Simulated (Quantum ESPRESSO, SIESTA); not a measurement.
# In-plane stress of tetragonal ZrO2 under biaxial strain, QE, PBEsol

Calculated with Quantum ESPRESSO 7.5: PBEsol; plane waves, GBRV 1.5 ultrasoft, 50/300 Ry; k-mesh 6×6×4. The first two cell vectors are strained alike from typed lattice constants; the third vector's length and the atoms are relaxed. The typed cell isn't stress-free: at zero strain the reference's in-plane stress is -5.6 GPa, compression positive.

| in-plane strain (%) | in-plane stress (GPa, compression positive) |
| --- | --- |
| -4 | ? |
| -3 | 12.33 |
| -2 | 6.046 |
| -1 | 0.061 |
| 0 | -5.59 |
| +1 | -10.91 |
| +2 | -15.61 |
| +3 | -20.07 |
| +4 | -24.17 |

**Question.** Fit a second-order form in the logarithmic strain to the rows given and extrapolate to the withheld row.

Worked fit:

With u = ln[(1 + ε)/(1 + ε0)], counted from the row at ε0 = +0 % where y0 = -5.59, a second-order form y = y0 + a u + b u² makes v = (y − y0)/u a line in u.

```
         u         v
-0.0304592  -588.328
-0.0202027  -575.962
-0.0100503  -562.270
0.00995033  -534.656
 0.0198026  -505.993
 0.0295588  -489.871
 0.0392207  -473.729
```

With n = 7: mean u = 0.00540289, mean v = -532.973, Σ(u − ū)² = 0.0041357, Σ(u − ū)(v − v̄) = 6.9641. Slope b = 6.9641 / 0.0041357 = 1683.9; intercept a = v̄ − b ū = -542.07.

At the withheld row u = -0.04082, v = a + b u = -610.8, and y = y0 + u v.

Prediction at -4: 19.34 GPa. The run gave 18.98 GPa, so the fit is high by 0.36 GPa (1.9 % of the value).

The first-order term gives a biaxial modulus of 542 GPa at ε0. The second-order term makes up 11 % of v at the withheld row. Among the rows given, the largest miss of the fit is at -3, by 0.15 GPa (0.36 % of the range of the table).

Limits: The nuclei are static. The DFT runs use Fermi–Dirac occupations of width 0.01 eV, and energies are free energies. Tetragonal ZrO2 is a high-temperature form.

Wall times in the study that this comes from, which may hold more runs than are used here (Quantum ESPRESSO's pw.x, PBEsol, ZrO2, 6 atoms, k-mesh 6×6×4), all on 2 MPI ranks of Arm Neoverse N1, shared host:

| run | runs | wall time |
| --- | --- | --- |
| cell relaxation | 9 | 2.8 to 7.2 min each |
| SCF | 9 | 43 to 53 s each |

[Logs are printed without paths, hosts, clocks, repeated set-up lines and the standing remarks that a program may print on its own settings, such as how far it seeks lower states.]

[Hosts, paths, dates, database ids (printed as entryN), source tags and the programs' standing remarks are cut or masked in the printed files.]
